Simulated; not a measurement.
# linear Cu chain: one bond drawn out, part 2 of 5

Wanted: the passage from contact to tunnelling in a linear Cu chain.

DFT PBE, plane waves, PAW; relaxation of a chain's period (the session's first sound run).

So far. Step 2 (Relaxation of atoms and period): The cell's length comes to 2.303 Å with no moment.

## Step 3: The wire at its relaxed period

This step: DFT PBE, plane waves, PAW; channels and complex bands of a perfect chain.

At the relaxed period the Bloch states of the perfect chain are found at each energy: those that move forward count the open channels, and those that decay describe how a disturbance dies away inside the wire itself. An energy step of 0.035 eV is under the 0.039 eV that the program asks for its thermal average at 300 K.

File input.yaml:

```yaml
crystal:
  lattice:
    - [7.5, 0.0, 0.0]
    - [0.0, 7.5, 0.0]
    - [0.0, 0.0, 2.3025346513]
  atoms:
    - { symbol: Cu, position: [0.5, 0.5, 0.0] }
kpoints:
  mp_grid: { grid: [1, 1, 35] }
scf:
  occupations: { method: fermi_dirac, width: 0.05 }
hamiltonian:
  xc: pbe
output:
  transmission:
    e_range: [-2, 2]
    de: 0.035
    kmesh: [1, 1]
    reduced_basis: true
    leads: [[0, 0]]
```

The run is started by

```sh
$ dft run input.yaml --threads 4 --pin off --max-ram 8192MiB --backend cpu --events-out ev --progress --plain --runs-dir out
```

Numbers of over 12 decimals in the logs are rounded to 6 here.

The program printed:

```text
[...]
Crystal: 1 atoms, lattice volume = 129.518 Å³
Basis set: ecut = 420 eV, 2527 PW (Γ)
Bands: 14, of which v1, the nominal top of the filled ones, is band 10 counted from 1 (9 counted from 0)
Symmetry: 16 space group operations
[...]
k-points: 18 of 35
[...]
SCF iter   1: F=—  HF=-6623.186843 eV  |F-HF|=—  |Δ(HF+E_count)|=         —  Δρ=1.55e-3  dr2=2.40e-3  ethr=1.77e-3  ⟨swp⟩=5.1  Hψ=1425  notcnv=0
[...]
SCF iter   7: F=-6623.190119 eV  HF=-6623.190119 eV  |F-HF|=9.90e-10  |Δ(HF+E_count)|=   2.19e-9  Δρ=1.12e-6  dr2=8.90e-10  ethr=1.98e-10  ⟨swp⟩=1.3  Hψ=705  notcnv=0
SCF 1 converged in 7 iterations: F = -6623.190119 eV  dr2 = 8.90e-10
[...]
transmission: 3 of 18 steps passed
transmission: 6 of 18 steps passed
[...]
transmission: 18 of 18 steps passed
SCF converged after 7 iterations
Free energy (F): -6623.190119 eV
[...]
Internal energy: -6623.175420 eV  (E = F + TS)
E sigma→0 (E₀):  -6623.182770 eV
Entropy (-TS):   -0.014699 eV (-14.699 meV/atom)
Fermi energy:    -3.291441 eV
[...]
--- Band table (eV; the first three rows and the last of 18) ---
  k-point 0: bands = [... 6 lower, -4.1406, -4.1380, -3.3676, -3.3676, -0.1534, -0.1534, 1.4471, 2.7642]
  k-point 1: bands = [... 6 lower, -4.1376, -4.1350, -3.3883, -3.3883, -0.1185, -0.1185, 1.4693, 2.7867]
  k-point 2: bands = [... 6 lower, -4.1287, -4.1262, -3.4480, -3.4480, -0.0160, -0.0160, 1.5356, 2.8542]
  k-point 17: bands = [... 6 lower, -3.7706, -3.7702, -3.4311, 0.7485, 3.6522, 6.5778, 6.5778, 8.0113]
--- Transmission ---
  basis      : 497 plane waves across, 3 finite elements along
  points     : 1, standing for a mesh of 1 x 1
  filling    : by the input's occupations and mesh, since the crystals that have channels conduct as metals do. If one of these is a semiconductor, that mesh has misplaced its level
  energies   : 115 from -2.000000 to 1.990000 eV about the Fermi level, 0.035000 eV apart; the leads are filled to 0.000000 eV, and channels, transmission and decay are at -0.005000 eV
  crystal 0  : Cu1, at the sites [0, 0], period 2.3025 Å: whole cells are its period
    offset         : up to 0.0000 Å between an atom of the period and one for which it stands
    filled         : 40.0 meV over the level at which it is neutral
    channels       : 1.000000e0 a spin
    conductance    : 1.5220e14 S/m² at 300 K; may be off by some 0.0 % by where its bands' edges are placed, 28.5 % from the distance to neutral
```

Elapsed: 8.3 s, on 4 threads of Intel Xeon Platinum 8259CL at 2.50GHz (Skylake/Cascade Lake), shared host; peak memory 0.49 GiB.

This step gave:

```
energy at zero smearing                                  : -6623.1828 eV
channels at the energy nearest the Fermi level, one spin : 1
conductance of the lead as this run defines it           : 1.105 G₀
band gap                                                 : 0 eV
```

Table of open channels of the lead, one spin by energy, zero at the Fermi level:

```
energy (eV)  open channels of the lead, one spin
      -2.00                                    1
      -1.90                                    1
      -1.79                                    1
      -1.69                                    3
      -1.58                                    3
      -1.48                                    3
      -1.37                                    3
      -1.23                                    3
      -1.12                                    3
      -1.02                                    4
      -0.92                                    4
      -0.81                                    6
      -0.70                                    6
      -0.60                                    6
      -0.49                                    6
      -0.39                                    4
      -0.28                                    4
      -0.18                                    4
      -0.07                                    1
      -0.01                                    1
       0.07                                    1
       0.17                                    1
       0.28                                    1
       0.38                                    1
       0.48                                    1
       0.59                                    1
       0.69                                    1
       0.80                                    1
       0.91                                    1
       1.01                                    1
       1.11                                    1
       1.22                                    1
       1.36                                    1
       1.47                                    1
       1.57                                    1
       1.68                                    1
       1.78                                    1
       1.89                                    1
       1.99                                    1
```

The slowest values at each energy, most degenerate partners merged, listed up to 1.5 1/Å. Im kz of the slowest decaying states against energy, zero at the Fermi level:

```
energy (eV)  decay 1 (Å⁻¹)  decay 2 (Å⁻¹)  decay 3 (Å⁻¹)  decay 4 (Å⁻¹)
    -2.0000          0.424          0.699           1.14           1.15
    -1.7550          0.177          0.609           1.05           1.06
    -1.5100          0.496          0.944          0.952           1.32
    -1.2650          0.340          0.793          0.801           1.30
    -0.9850          0.494          0.501           1.27           1.28
    -0.7400           1.24           1.26           1.40              -
    -0.4950           1.21           1.24           1.37              -
    -0.2500          0.631          0.631           1.18           1.22
    -0.0050          0.141          0.244          0.850          0.850
     0.2400          0.279          0.411          0.994          0.994
     0.4850          0.349          0.522           1.09           1.10
     0.7650          0.395          0.618           1.05           1.15
     1.0100          0.417          0.686           1.02           1.13
     1.2550          0.426          0.744          0.986           1.12
     1.5000          0.424          0.794          0.950           1.10
     1.7450          0.413          0.837          0.913           1.09
```

By hand: the program gives 1.5220 × 10^14 S/m² over the cell's cross-section of 56.25 Å² = 5.625 × 10^-19 m², so one cell conducts 8.561 × 10^-5 S. Divided by G0 = 2e²/h = 7.748 × 10^-5 S this is 1.10 G0, a resistance of 11.7 kΩ.

At the computed energy nearest the Fermi level there are 1 channel a spin, and the thermal average gives 1.10 G₀.

## Step 4: Transmission between the leads, stretch of the bond -0.2 Å, k-mesh 1×1×5

This step: DFT PBE, plane waves, PAW; transmission of a junction in a chain.

System of this step: linear Cu chain. The cell holds 12 atoms: 12 Cu. Cell: a = 7.500 Å, b = 7.500 Å, c = 27.430 Å, α = 90.0°, β = 90.0°, γ = 90.0°. Vacuum lies along a and b. The structure's axis is c.

The cell is now read as a scatterer between two semi-infinite leads, named by two sites one period apart. The scattering states in its self-consistent potential are matched to the leads' states at each energy. One point across is taken, as for a wire in vacuum.

File input.yaml:

```yaml
crystal:
  lattice:
    - [7.5, 0.0, 0.0]
    - [0.0, 7.5, 0.0]
    - [0.0, 0.0, 27.4304158155]
  atoms:
    - { symbol: Cu, position: [0.5, 0.5, 0.0] }
    - { symbol: Cu, position: [0.5, 0.5, 0.083940931] }
    - { symbol: Cu, position: [0.5, 0.5, 0.167881863] }
    - { symbol: Cu, position: [0.5, 0.5, 0.251822794] }
    - { symbol: Cu, position: [0.5, 0.5, 0.335763725] }
    - { symbol: Cu, position: [0.5, 0.5, 0.419704657] }
    - { symbol: Cu, position: [0.5, 0.5, 0.496354412] }
    - { symbol: Cu, position: [0.5, 0.5, 0.580295343] }
    - { symbol: Cu, position: [0.5, 0.5, 0.664236275] }
    - { symbol: Cu, position: [0.5, 0.5, 0.748177206] }
    - { symbol: Cu, position: [0.5, 0.5, 0.832118137] }
    - { symbol: Cu, position: [0.5, 0.5, 0.916059069] }
kpoints:
  mp_grid: { grid: [1, 1, 5] }
scf:
  occupations: { method: fermi_dirac, width: 0.05 }
hamiltonian:
  xc: pbe
output:
  transmission:
    e_range: [-2, 2]
    de: 0.035
    kmesh: [1, 1]
    reduced_basis: true
    leads: [[11, 0]]
  dos: { projected: true, e_range: [-4, 3] }
  write_potential: true
  write_density: true
  volumetric_format: npy
```

The program printed:

```text
[...]
Crystal: 12 atoms, lattice volume = 1542.961 Å³
Basis set: ecut = 420 eV, 30243 PW (Γ)
Bands: 137, of which v1, the nominal top of the filled ones, is band 114 counted from 1 (113 counted from 0)
Symmetry: 16 space group operations
[...]
k-points: 3 of 5
[...]
SCF iter   1: F=—  HF=-79478.089291 eV  |F-HF|=—  |Δ(HF+E_count)|=         —  Δρ=2.28e-3  dr2=1.12e-1  ethr=1.77e-3  ⟨swp⟩=6.7  Hψ=1584  notcnv=0  defer=7
[...]
SCF iter  15: F=-79478.130020 eV  HF=-79478.130020 eV  |F-HF|=6.68e-9  |Δ(HF+E_count)|=   9.47e-8  Δρ=1.96e-6  dr2=5.03e-8  ethr=4.39e-11  ⟨swp⟩=16.7  Hψ=1655  notcnv=0
SCF 1 converged in 15 iterations: F = -79478.130020 eV  dr2 = 5.03e-8
[...]
transmission: 34 of 204 steps passed
transmission: 68 of 204 steps passed
[...]
transmission: 204 of 204 steps passed
WARN: The output density's exchange-correlation potential varies sharply where the density is thin. Do not read a vacuum level from v_tot or v_xc, or from such a field of the output density. On a cell that repeats whose density bears no net charge and no dipole along the vacuum's axis use v_es (v_loc + v_h of the components); under efield.dipole_correction with no amplitude use v_es + v_field, which holds any externa [...]
SCF converged after 15 iterations
Free energy (F): -79478.130020 eV
[...]
Internal energy: -79477.949971 eV  (E = F + TS)
E sigma→0 (E₀):  -79478.039995 eV
Entropy (-TS):   -0.180049 eV (-15.004 meV/atom)
Fermi energy:    -3.261668 eV
[...]
--- Band table (eV) ---
  k-point 0: bands = [... 110 lower, -3.4542, -3.4309, -3.3986, -3.3382, -3.3382, -2.2874, -2.2663, -0.4882, ... 19 higher]
  k-point 1: bands = [... 110 lower, -3.4501, -3.4035, -3.3455, -3.3455, -3.2754, -2.5758, -1.9514, -0.8649, ... 19 higher]
  k-point 2: bands = [... 110 lower, -3.4030, -3.4030, -3.3671, -3.3671, -3.0774, -2.8430, -1.6045, -1.2404, ... 19 higher]
--- Transmission ---
  basis      : 497 plane waves across, 34 finite elements along
  points     : 1, standing for a mesh of 1 x 1
[...]
crystal 0  : Cu1, at the sites [11, 0], period 2.3025 Å, over 27.63 Å; its Hamiltonian steps by up to 0.2 meV
[...]
filled         : 42.8 meV over the level at which it is neutral
    channels       : 1.000000e0 a spin
[...]
junction   : crystal 0 to crystal 0, -0.45 to 24.67 Å
    transmission   : 9.935388e-1 a spin
    error estimate : 6.131202e-5 a spin from the reduction of the transverse basis, at the most 1.273581e-2 at -0.845000 eV
    conductance    : 1.5016e14 S/m² at 300 K (1.5305e14 on every other energy)
    error estimate : 1.9 % from the energy spacing and 0.0 % from band edges of the leads and from resonances (wavevectors taken as independent; lower de), 0.1 % from the reduction of the transverse basis, 0.1 % from the steps of its leads' Hamiltonians or their offsets (lay more layers), 30.1 % from the distance to neutral
    resistance     : 5.2341e-5 Ω µm² beyond half of each lead's own
```

Elapsed: 47 s, on 4 threads; peak memory 3 GiB.

Numbers from this step:

```yaml
energy_at_zero_smearing: -79478.0400 eV
transmission_at_the_energy_nearest_the_fermi_level_one_spin: 0.9935
step_of_the_lead_s_hamiltonian: 0.2 meV
conductance_of_the_lead_as_this_run_defines_it: 1.099 G₀
conductance_of_the_junction: 1.090 G₀
```

Transmission, one spin against energy, zero at the Fermi level:

```
energy (eV)  transmission, one spin
     -2.000                   0.928
     -1.895                   0.932
     -1.790                   0.934
     -1.685                    1.24
     -1.615                    1.81
     -1.510                    2.21
     -1.405                    2.42
     -1.300                    2.52
     -1.265                    2.53
     -1.195                    2.42
     -1.090                    2.74
     -0.985                    3.28
     -0.915                    3.45
     -0.810                    5.10
     -0.705                    5.60
     -0.635                    5.71
     -0.600                    5.60
     -0.495                    3.87
     -0.390                    3.82
     -0.285                    3.86
     -0.215                    3.89
     -0.110                    2.97
     -0.005                   0.994
      0.100                   0.995
      0.205                   0.996
      0.310                   0.996
      0.415                   0.997
      0.485                   0.997
      0.590                   0.997
      0.695                   0.998
      0.800                   0.998
      0.905                   0.998
      1.010                   0.998
      1.115                   0.998
      1.185                   0.999
      1.290                   0.999
      1.395                   0.999
      1.500                   0.999
      1.605                   0.999
      1.710                   0.999
      1.815                   1.000
      1.885                   1.000
```

The open channels of the lead, one spin by energy, zero at the Fermi level:

```
energy (eV)  open channels of the lead, one spin
     -2.000                                    1
     -1.895                                    1
     -1.790                                    1
     -1.685                                    3
     -1.615                                    3
     -1.510                                    3
     -1.405                                    3
     -1.300                                    3
     -1.195                                    3
     -1.090                                    3
     -0.985                                    4
     -0.915                                    4
     -0.810                                    6
     -0.705                                    6
     -0.600                                    6
     -0.495                                    6
     -0.390                                    4
     -0.285                                    4
     -0.215                                    4
     -0.110                                    3
     -0.005                                    1
      0.100                                    1
      0.205                                    1
      0.310                                    1
      0.415                                    1
      0.485                                    1
      0.590                                    1
      0.695                                    1
      0.800                                    1
      0.905                                    1
      1.010                                    1
      1.115                                    1
      1.185                                    1
      1.290                                    1
      1.395                                    1
      1.500                                    1
      1.605                                    1
      1.710                                    1
      1.815                                    1
      1.885                                    1
```

Projected DOS an atom over height of the atomic layer and energy from the Fermi level. Layers: Cu Cu Cu Cu Cu Cu Cu Cu Cu Cu Cu Cu (hydrogen named only where alone); broadened by a Gaussian of 0.15 eV, since few k-points sample the long cell.

Ten even steps from '_' (0.0 states/eV) to '@' (10.7 states/eV), each cell a mean:
```
________________________
________________________
________________________
________________________
________________________
__..__........__..__....
------------------------
******++====++**********
@@@@@@@@****@@@@@@@@@@@@
########################
------==++++==----------
::::::--....--::::::::::
::----::....::----::----
........----............
________....____________
________________________
________________________
________________________
________________________
________....____________
________________________
________________________
```
Columns: height of the atomic layer (Å) from 2.30 to 27.4; rows upwards: energy from the Fermi level (eV) from -3.98 to 1.47.

By hand: the program gives 1.5016 × 10^14 S/m² over the cell's cross-section of 56.25 Å² = 5.625 × 10^-19 m², so one cell conducts 8.446 × 10^-5 S. Divided by G0 = 2e²/h = 7.748 × 10^-5 S this is 1.09 G0, a resistance of 11.8 kΩ.

The conductance is 1.09 G₀, with 1 channel a spin open in the lead. The lead's Hamiltonian steps by 0.2 meV, which the program lets pass, though it counts in the error estimate. The largest term of the program's error estimate is 30 %.

(Continued in part 3 of 5.)

[Logs are printed without paths, hosts, clocks, repeated set-up lines and the standing remarks that a program may print on its own settings, such as how far it seeks lower states.]

[Hosts, paths, dates, database ids (printed as entryN), source tags and the programs' standing remarks are cut or masked in the printed files.]
